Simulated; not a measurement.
# What other settings do to the phonons of LiMgF3 (built on the sites of a database entry of BaLiF3), part 2 of 2

Aim: a phonon run on LiMgF3 (built on the sites of a database entry of BaLiF3) at the usual settings, then tests of other inputs against it.

DFT PBEsol, scalar-relativistic, plane waves, PAW.

So far, highest frequency on the path or at a solved wavevector (cm⁻¹): step 3 (response at finite wavevector) 749.

The structure was built from a prototype and need not be the compound's stable phase.

### Step 4. Test: Anderson mixing at beta 1.5

The change under test: Anderson mixing at beta 1.5. Strong mixing can keep the SCF from settling. Against the base run the input also has no typed dielectric and Born tensors, no q mesh and a cap on SCF iterations.

input.yaml reads:

```yaml
crystal:
  lattice:
    - [3.5809645263, 0.0, 0.0]
    - [0.0, 3.5809645263, 0.0]
    - [0.0, 0.0, 3.5809645263]
  atoms:
    - { symbol: Mg, position: [0.0, 0.0, 0.0] }
    - { symbol: Li, position: [0.5, 0.5, 0.5] }
    - { symbol: F, position: [0.0, 0.5, 0.5] }
    - { symbol: F, position: [0.5, 0.5, 0.0] }
    - { symbol: F, position: [0.5, 0.0, 0.5] }
kpoints:
  mp_grid: { grid: [8, 8, 8] }
hamiltonian:
  xc: pbesol
scf:
  occupations: { method: fixed }
  max_iter: 80
  mixing: { algorithm: anderson, beta: 1.5, ndim: 1, preconditioner: none }
output:
  eigenvalues: true
phonons:
  method: dfpt
```

On the command line:

```console
$ dft run input.yaml --threads 4 --pin off --max-ram 7168MiB --backend cpu --events-out ev --progress --plain --runs-dir out
```

Numbers of over 12 decimals in the logs are rounded to 6 here.

The program printed:

```text
Error: invalid value for `scf.mixing.beta`: must be finite and in (0, 1]; got 1.5
```

It took 0.02 s on 4 threads of Arm Neoverse N1, shared host; peak memory 0.23 GiB.

The input was rejected at the start.

The program's message: “Error: invalid value for `scf.mixing.beta`: must be finite and in (0, 1]; got 1.5”

The fault put into the input: mixing far too strong.

### Step 5. Test: Fermi-Dirac smearing 0.25 eV

The change under test: Fermi-Dirac smearing 0.25 eV. Smearing changes how the states near the Fermi level or the gap screen a displacement. Against the base run the input also has a 2×2×2 q mesh and no typed dielectric and Born tensors.

input.yaml, the sections that differ from step 4:

```yaml
scf:
  occupations: { method: fermi_dirac, width: 0.25 }
phonons:
  method: dfpt
  qmesh: [2, 2, 2]
  temperatures: { t_max: 1000, t_step: 50 }
  qpath:
    path:
      - [[0.0, 0.0, 0.0], [0.0, 0.5, 0.0], [0.5, 0.5, 0.0], [0.0, 0.0, 0.0], [0.5, 0.5, 0.5], [0.0, 0.5, 0.0]]
      - [[0.5, 0.5, 0.5], [0.5, 0.5, 0.0]]
    npoints: 10
# crystal, kpoints, hamiltonian, output: as in step 4
```

The program printed:

```text
band count auto-derived: 23 (N_el = 34.0; filled up to band 17; 22 by the electrons, moments and atoms)
[...]
Crystal: 5 atoms, lattice volume = 45.920 Å³
Basis set: ecut = 420 eV, 895 PW (Γ), exchange–correlation on 48×48×48 points (8 copies of the dense FFT grid, shifted against one another)
Bands: 23, of which v1, the nominal top of the filled ones, is band 17 counted from 1 (16 counted from 0)
Symmetry: 48 space group operations
k-points: 35 of 512
[...]
SCF iter   1: F=—  HF=-4521.923528 eV  |F-HF|=—  |Δ(HF+E_count)|=         —  Δρ=1.70e-2  dr2=8.09e-2  ethr=1.77e-3  ⟨swp⟩=5.1  Hψ=3414  notcnv=0
[...]
SCF iter   9: F=-4521.898210 eV  HF=-4521.898210 eV  |F-HF|=0.00e0  |Δ(HF+E_count)|=  1.27e-11  Δρ=2.79e-8  dr2=2.86e-13  ethr=1.00e-12  ⟨swp⟩=8.1  Hψ=3579  notcnv=0
SCF 1 converged in 9 iterations: F = -4521.898210 eV  dr2 = 2.86e-13
[...]
iter 1 solved again at ethr=3.04e-8 eV; its pass at ethr=3.10e-3 eV (dr2=1.03e-5 eV) is discarded
SCF iter   1: F=—  HF=-4521.898209 eV  |F-HF|=—  |Δ(HF+E_count)|=         —  Δρ=3.23e-7  dr2=1.26e-11  ethr=3.04e-8  ⟨swp⟩=3.1  Hψ=5609  notcnv=0
eigensolver tolerance schedule: the retry pair's looser diagonalisation over-reported the residual by 823610.72 of it (diagonalisation noise at an unbounded share of the residual, at the tolerance the schedule requests for it); recorded, not acted on — ethr = c·dr2/N_el stays at c = 1.0e-1
[...]
SCF iter   2: F=—  HF=-4521.898210 eV  |F-HF|=—  |Δ(HF+E_count)|=   1.12e-6  Δρ=1.73e-7  dr2=3.54e-12  ethr=1.00e-12  ⟨swp⟩=4.0  Hψ=4080  notcnv=0
SCF iter   3: F=-4521.898210 eV  HF=-4521.898210 eV  |F-HF|=2.73e-12  |Δ(HF+E_count)|=  2.73e-12  Δρ=1.11e-7  dr2=1.45e-12  ethr=1.00e-12  ⟨swp⟩=1.1  Hψ=1752  notcnv=0
SCF 2 converged in 3 iterations: F = -4521.898210 eV  dr2 = 1.45e-12
Bands: 22, of which v1, the nominal top of the filled ones, is band 17 counted from 1 (16 counted from 0)
k-points: 75 of 512 (irreducible under 8 space group operations, time reversal used)
[...]
SCF iter   4: F=-4521.898171 eV  HF=-4521.898171 eV  |F-HF|=0.00e0  |Δ(HF+E_count)|=  2.32e-10  Δρ=1.44e-7  dr2=6.45e-12  ethr=1.00e-12  ⟨swp⟩=6.1  Hψ=6830  notcnv=0
SCF 3 converged in 4 iterations: F = -4521.898171 eV  dr2 = 6.45e-12
[...]
SCF converged after 9 iterations
Free energy (F): -4521.898210 eV
[...]
Internal energy: -4521.897830 eV  (E = F + TS)
E sigma→0 (E₀):  -4521.898020 eV
Entropy (-TS):   -0.000380 eV (-0.076 meV/atom)
Fermi energy:    6.172009 eV
[...]
--- Band table (eV; the first three rows and the last of 35) ---
  k-point 0: bands = [... 13 lower, 2.7010, 3.4347, 3.4347, 3.4347, 7.4334, 16.0539, 16.0539, 18.4144, ... 2 higher]
  k-point 1: bands = [... 13 lower, 2.6487, 3.2148, 3.3855, 3.3855, 7.8255, 15.4801, 16.3140, 18.1769, ... 2 higher]
  k-point 2: bands = [... 13 lower, 2.4706, 2.7789, 3.2949, 3.2949, 8.7767, 14.3268, 16.9776, 17.7296, ... 2 higher]
  k-point 34: bands = [... 13 lower, 3.5202, 3.6940, 3.6940, 3.6940, 10.2566, 15.9846, 15.9846, 15.9846, ... 2 higher]
[...]
ASR residual: 1.040e-3 → 0.000e0 eV/Å²; symmetrization residual: 4.949e-7 eV/Å²
  ASR residual per site (eV/Å²): 4.04e-5 1.02e-3 1.04e-3 1.04e-3 1.04e-3
[...]
Unit cell's response to a homogeneous field, on a k mesh of 8×8×8: 1 representative field direction (Σ response iterations 7)
  ε∞ (high-frequency dielectric tensor):
        2.431728    -0.000000    -0.000000
        0.000000     2.431728     0.000000
        0.000000     0.000000     2.431728
  ε⁰ (static dielectric tensor): not given — the deck does not say what the cell's rigid motions are, and on a molecule in a box or a wire the rigid rotations would enter the sum over the modes at Γ. For a crystal or a slab, whose only rigid motions are the translations, set phonons.rigid_motions: translations.
  Born effective charges Z* (e; rows j = field, columns β = displacement):
    site 0:
         2.42128   -0.00000   -0.00000
         0.00000    2.42128    0.00000
         0.00000    0.00000    2.42128
    site 1:
         0.93817    0.00000    0.00000
        -0.00000    0.93817    0.00000
        -0.00000    0.00000    0.93817
    site 2:
        -1.05739   -0.00000    0.00000
         0.00000   -1.15103    0.00000
        -0.00000    0.00000   -1.15103
    site 3:
        -1.15103   -0.00000   -0.00000
         0.00000   -1.15103    0.00000
        -0.00000    0.00000   -1.05739
    site 4:
        -1.15103    0.00000    0.00000
        -0.00000   -1.05739    0.00000
        -0.00000    0.00000   -1.15103
  Z* charge neutrality: 2.684e-6 e pre-enforcement
[...]
optical modes at Γ without the LO–TO term, one row a degenerate level:
      ω (cm⁻¹)  modes    IR ((D/Å)²/amu)
       -227.60      3            27.7291
       -101.94      3             0.0000
        387.49      3             1.1025
        682.80      3            10.3672
  optical modes at Γ + LO–TO along q̂ = [1.0000, 0.0000, 0.0000]:
      ω (cm⁻¹)  modes    IR ((D/Å)²/amu)
       -227.60      2            18.4861
       -101.94      3             0.0000
        292.98      1             4.5636
        387.49      2             0.7350
        408.78      1             1.8142
        682.80      2             6.9114
        749.13      1             6.6885
  optical modes at Γ + LO–TO along q̂ = [0.0000, 1.0000, 0.0000]:
      ω (cm⁻¹)  modes    IR ((D/Å)²/amu)
       -227.60      2            18.4861
       -101.94      3             0.0000
        292.98      1             4.5636
        387.49      2             0.7350
        408.78      1             1.8142
        682.80      2             6.9114
        749.13      1             6.6885
  optical modes at Γ + LO–TO along q̂ = [0.0000, 0.0000, 1.0000]:
      ω (cm⁻¹)  modes    IR ((D/Å)²/amu)
       -227.60      2            18.4861
       -101.94      3             0.0000
        292.98      1             4.5636
        387.49      2             0.7350
        408.78      1             1.8142
        682.80      2             6.9114
        749.13      1             6.6885
--- Phonons (arbitrary-q DFPT): 4 irreducible q on the 2×2×2 mesh ---
[...]
interpolated dispersion: 63 rows × 15 modes
[...]
```

Elapsed: 2.2 min, on 4 threads; peak memory 0.63 GiB; 7.8 min of CPU time.

Numbers from this step:

| Quantity | Value |
| --- | --- |
| sum-rule residual before enforcement | 0.001040 eV/Å² |
| miss of the charge sum rule | 2.68e-6 e |

Frequencies (cm⁻¹) solved at each irreducible wavevector; negative means imaginary. Frequencies by wavevector, by row:

```csv
q in reciprocal lattice units,star,mode 1,mode 2,mode 3,mode 4,mode 13,mode 14,mode 15
0 0 0,1,-227.6,-227.6,-227.6,-101.9,682.8,682.8,682.8
0 0 -0.5,3,-207.6,-207.6,-117.1,-117.1,650.2,681.1,681.1
0 -0.5 -0.5,3,-284.9,-198.5,-198.5,-170.2,648.4,648.4,679.7
-0.5 -0.5 -0.5,1,-286.5,-286.5,-286.5,-184.9,629.1,629.1,629.1
```

Without the LO-TO term. Patterns of degenerate modes are one choice out of their space. Modes at Γ, with each element's share of the kinetic energy (negative means imaginary):

```csv
mode,frequency (cm⁻¹),symmetry,Mg %,Li %,F %
1,-227.6,T1u,69,0,31
2,-227.6,T1u,69,0,31
3,-227.6,T1u,69,0,31
4,-101.9,T2u,0,0,100
5,-101.9,T2u,0,0,100
6,-101.9,T2u,0,0,100
7,0.0,acoustic,28,8,65
8,0.0,acoustic,28,8,65
9,0.0,acoustic,28,8,65
10,387.5,T1u,4,27,69
11,387.5,T1u,4,27,69
12,387.5,T1u,4,27,69
13,682.8,T1u,0,65,35
14,682.8,T1u,0,65,35
15,682.8,T1u,0,65,35
```

With Fermi-Dirac smearing 0.25 eV the modes at Γ move by less than 0.1 cm⁻¹. The gap is many times the width, so the smearing changes the occupations by next to nothing.

### Step 6. Test: a typed displacement of 0.01 Å

The change under test: a typed displacement of 0.01 Å. A short step drowns in force noise and a long one picks up anharmonic terms. Against the base run the input also has finite displacements, to which this key belongs, in place of linear response, in the unit cell and no typed dielectric and Born tensors.

input.yaml, the sections that differ from step 5:

```yaml
scf:
  occupations: { method: fixed }
phonons:
  method: fd
  supercell: [1, 1, 1]
  amplitude: 0.01
# crystal, kpoints, hamiltonian, output: as in step 5
```

The program printed:

```text
[...]
Crystal: 5 atoms, lattice volume = 45.920 Å³
Basis set: ecut = 420 eV, 895 PW (Γ), exchange–correlation on 48×48×48 points (8 copies of the dense FFT grid, shifted against one another)
Bands: 22, of which v1, the nominal top of the filled ones, is band 17 counted from 1 (16 counted from 0)
Symmetry: 48 space group operations
k-points: 35 of 512
[...]
SCF iter   1: F=—  HF=-4521.923157 eV  |F-HF|=—  |Δ(HF+E_count)|=         —  Δρ=1.71e-2  dr2=8.23e-2  ethr=1.77e-3  ⟨swp⟩=4.5  Hψ=3168  notcnv=0  defer=90
[...]
SCF iter   8: F=-4521.898171 eV  HF=-4521.898171 eV  |F-HF|=4.32e-10  |Δ(HF+E_count)|=  3.95e-10  Δρ=1.29e-6  dr2=2.72e-10  ethr=2.94e-12  ⟨swp⟩=7.6  Hψ=3933  notcnv=0
SCF 1 converged in 8 iterations: F = -4521.898171 eV  dr2 = 2.72e-10
[...]
Symmetry: 6 space group operations
k-points: 65 of 512 (time reversal used)
[...]
SCF iter   8: F=-4521.898303 eV  HF=-4521.898303 eV  |F-HF|=1.82e-12  |Δ(HF+E_count)|=  3.37e-11  Δρ=1.00e-7  dr2=3.53e-12  ethr=1.00e-12  ⟨swp⟩=4.0  Hψ=4763  notcnv=0
SCF 2 converged in 8 iterations: F = -4521.898303 eV  dr2 = 3.53e-12
[...]
SCF iter   7: F=-4521.897732 eV  HF=-4521.897732 eV  |F-HF|=4.55e-12  |Δ(HF+E_count)|=  1.82e-11  Δρ=3.75e-7  dr2=4.40e-11  ethr=1.00e-12  ⟨swp⟩=3.0  Hψ=5156  notcnv=0
SCF 3 converged in 7 iterations: F = -4521.897732 eV  dr2 = 4.40e-11
Symmetry: 2 space group operations
k-points: 150 of 512 (time reversal used)
[...]
SCF iter   8: F=-4521.897892 eV  HF=-4521.897892 eV  |F-HF|=5.46e-12  |Δ(HF+E_count)|=  4.55e-11  Δρ=1.78e-7  dr2=9.03e-12  ethr=1.00e-12  ⟨swp⟩=2.9  Hψ=11435  notcnv=0
SCF 4 converged in 8 iterations: F = -4521.897892 eV  dr2 = 9.03e-12
SCF converged after 8 iterations
Free energy (F): -4521.898171 eV
[...]
Internal energy: -4521.898171 eV  (E = F + TS)
E sigma→0 (E₀):  -4521.898171 eV
Fermi energy:    3.694130 eV
[...]
--- Band table (eV; the first three rows and the last of 35) ---
  k-point 0: bands = [... 13 lower, 2.7011, 3.4348, 3.4348, 3.4348, 7.4334, 16.0539, 16.0539, 18.4144, ... 1 higher]
  k-point 1: bands = [... 13 lower, 2.6488, 3.2149, 3.3856, 3.3856, 7.8255, 15.4801, 16.3139, 18.1769, ... 1 higher]
  k-point 2: bands = [... 13 lower, 2.4707, 2.7790, 3.2950, 3.2950, 8.7767, 14.3268, 16.9775, 17.7296, ... 1 higher]
  k-point 34: bands = [... 13 lower, 3.5203, 3.6941, 3.6941, 3.6941, 10.2566, 15.9846, 15.9846, 15.9846, ... 1 higher]
--- Phonons: 3 displaced members + reference (amplitude 0.01 Å, Σ member SCF iterations 23) ---
  symmetry images taken by strict's conditions (phonons.symmetry_images: auto; settled by no image being taken that strict refuses)
  ASR residual: 9.258e-4 → 0.000e0 eV/Å²; symmetrization residual: 1.872e-4 eV/Å²
  largest component of a force at the reference: 5.5e-29 eV/Å
  ASR residual per site (eV/Å²): 5.11e-4 8.14e-4 9.26e-4 9.26e-4 9.26e-4
[...]
```

Run time: 12 s. Hardware: 4 threads; peak memory 0.46 GiB; 42 s of CPU time.

This step gave:

| Quantity | Value |
| --- | --- |
| sum-rule residual before enforcement | 9.26e-4 eV/Å² |

Without the LO-TO term. Patterns of degenerate modes are one choice out of their space. Modes at Γ, with each element's share of the kinetic energy (negative means imaginary):

```csv
mode,frequency (cm⁻¹),symmetry,Mg %,Li %,F %
1,-227.6,T1u,69,0,31
2,-227.6,T1u,69,0,31
3,-227.6,T1u,69,0,31
4,-102.0,T2u,0,0,100
5,-102.0,T2u,0,0,100
6,-102.0,T2u,0,0,100
7,0.0,acoustic,28,8,65
8,0.0,acoustic,28,8,65
9,0.0,acoustic,28,8,65
10,387.5,T1u,4,27,69
11,387.5,T1u,4,27,69
12,387.5,T1u,4,27,69
13,682.8,T1u,0,65,35
14,682.8,T1u,0,65,35
15,682.8,T1u,0,65,35
```

With finite displacements and a typed displacement of 0.01 Å in place of linear response, the modes at Γ move by less than 0.1 cm⁻¹.

### Step 7. What came out

| Item | Value |
| --- | --- |
| highest optical mode at the zone centre (no LO-TO term), base | 683 cm⁻¹ |
| lowest optical zone-centre mode, base | -228 cm⁻¹ |
| highest optical mode at the zone centre (no LO-TO term), Fermi-Dirac smearing 0.25 eV | 683 cm⁻¹ |
| lowest optical zone-centre mode, Fermi-Dirac smearing 0.25 eV | -228 cm⁻¹ |
| highest optical mode at the zone centre (no LO-TO term), a typed displacement of 0.01 Å | 683 cm⁻¹ |
| lowest optical zone-centre mode, a typed displacement of 0.01 Å | -228 cm⁻¹ |

What this shows: With Anderson mixing at beta 1.5 the run was refused at the start: mixing far too strong. With Fermi-Dirac smearing 0.25 eV the modes at Γ move by less than 0.1 cm⁻¹. The gap is many times the width, so the smearing changes the occupations by next to nothing. With finite displacements and a typed displacement of 0.01 Å in place of linear response, the modes at Γ move by less than 0.1 cm⁻¹. The base run itself has imaginary modes: it ran to its end, but the structure is not a minimum. The starting cell was built on a prototype and not taken from a measurement, so the phase need not exist. These are harmonic frequencies at zero temperature: anharmonic shifts, linewidths and thermal expansion are left out.

[Logs are printed without paths, hosts, clocks, repeated set-up lines and the standing remarks that a program may print on its own settings, such as how far it seeks lower states.]

[Hosts, paths, dates, database ids (printed as entryN), source tags and the programs' standing remarks are cut or masked in the printed files.]
